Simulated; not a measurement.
## CrGe2N4 monolayer in a perpendicular field

The cell holds 7 atoms: 4 N, 2 Ge and 1 Cr. Cell: a = 3.015 Å, b = 3.015 Å, c = 25.292 Å, α = 90.0°, β = 90.0°, γ = 120.0°. Vacuum lies along c.

```
method                                     : plane-wave DFT, PBE+U-D3(BJ), built-in PAW (and 1 further level or step)
program                                    : unnamed code
settings of one run                        : cutoff 420 eV, 18×18×1 k-mesh, smearing width 0.05 eV, collinear spin, 1 layers, stack CrGe2N4 monolayer, Hubbard terms Cr d U_eff 4 eV, starting moments -0.03 0 -0.33 2.37 -0.33 0 -0.03 μB
cost                                       : 8 runs, 5.1 min in all on 4 threads of Intel Xeon Platinum 8488C (Sapphire Rapids), shared host (the runs of this entry)
notes                                      : The run is spin-polarised, with a total moment of 2.00 μB a cell (absolute 3.73). The program’s warnings: filled band counts differ across k points, stability check not made and xc potential rough in thin density. Spin-orbit coupling is left out. The outer anions sit over the metal atoms, one of several polytypes of such layers and not the lowest for every compound.
gap without field                          : none
work function, upper face                  : 6.11 eV
equivalent conductor thickness, atoms held : 8.35 Å
```

The induced dipole equals that of a perfect conductor 8.35 Å thick, while the outer atoms lie 7.29 Å apart. There is no gap over 0.03 eV, with or without the field.

[Logs are printed without paths, hosts, clocks, repeated set-up lines and the standing remarks that a program may print on its own settings, such as how far it seeks lower states.]

[Hosts, paths, dates, database ids (printed as entryN), source tags and the programs' standing remarks are cut or masked in the printed files.]

[Maps of the electrostatic potential energy from the program leave out the sawtooth potential of an applied field or a dipole correction, so their vacuum need not be flat; planar profiles and work functions include it.]
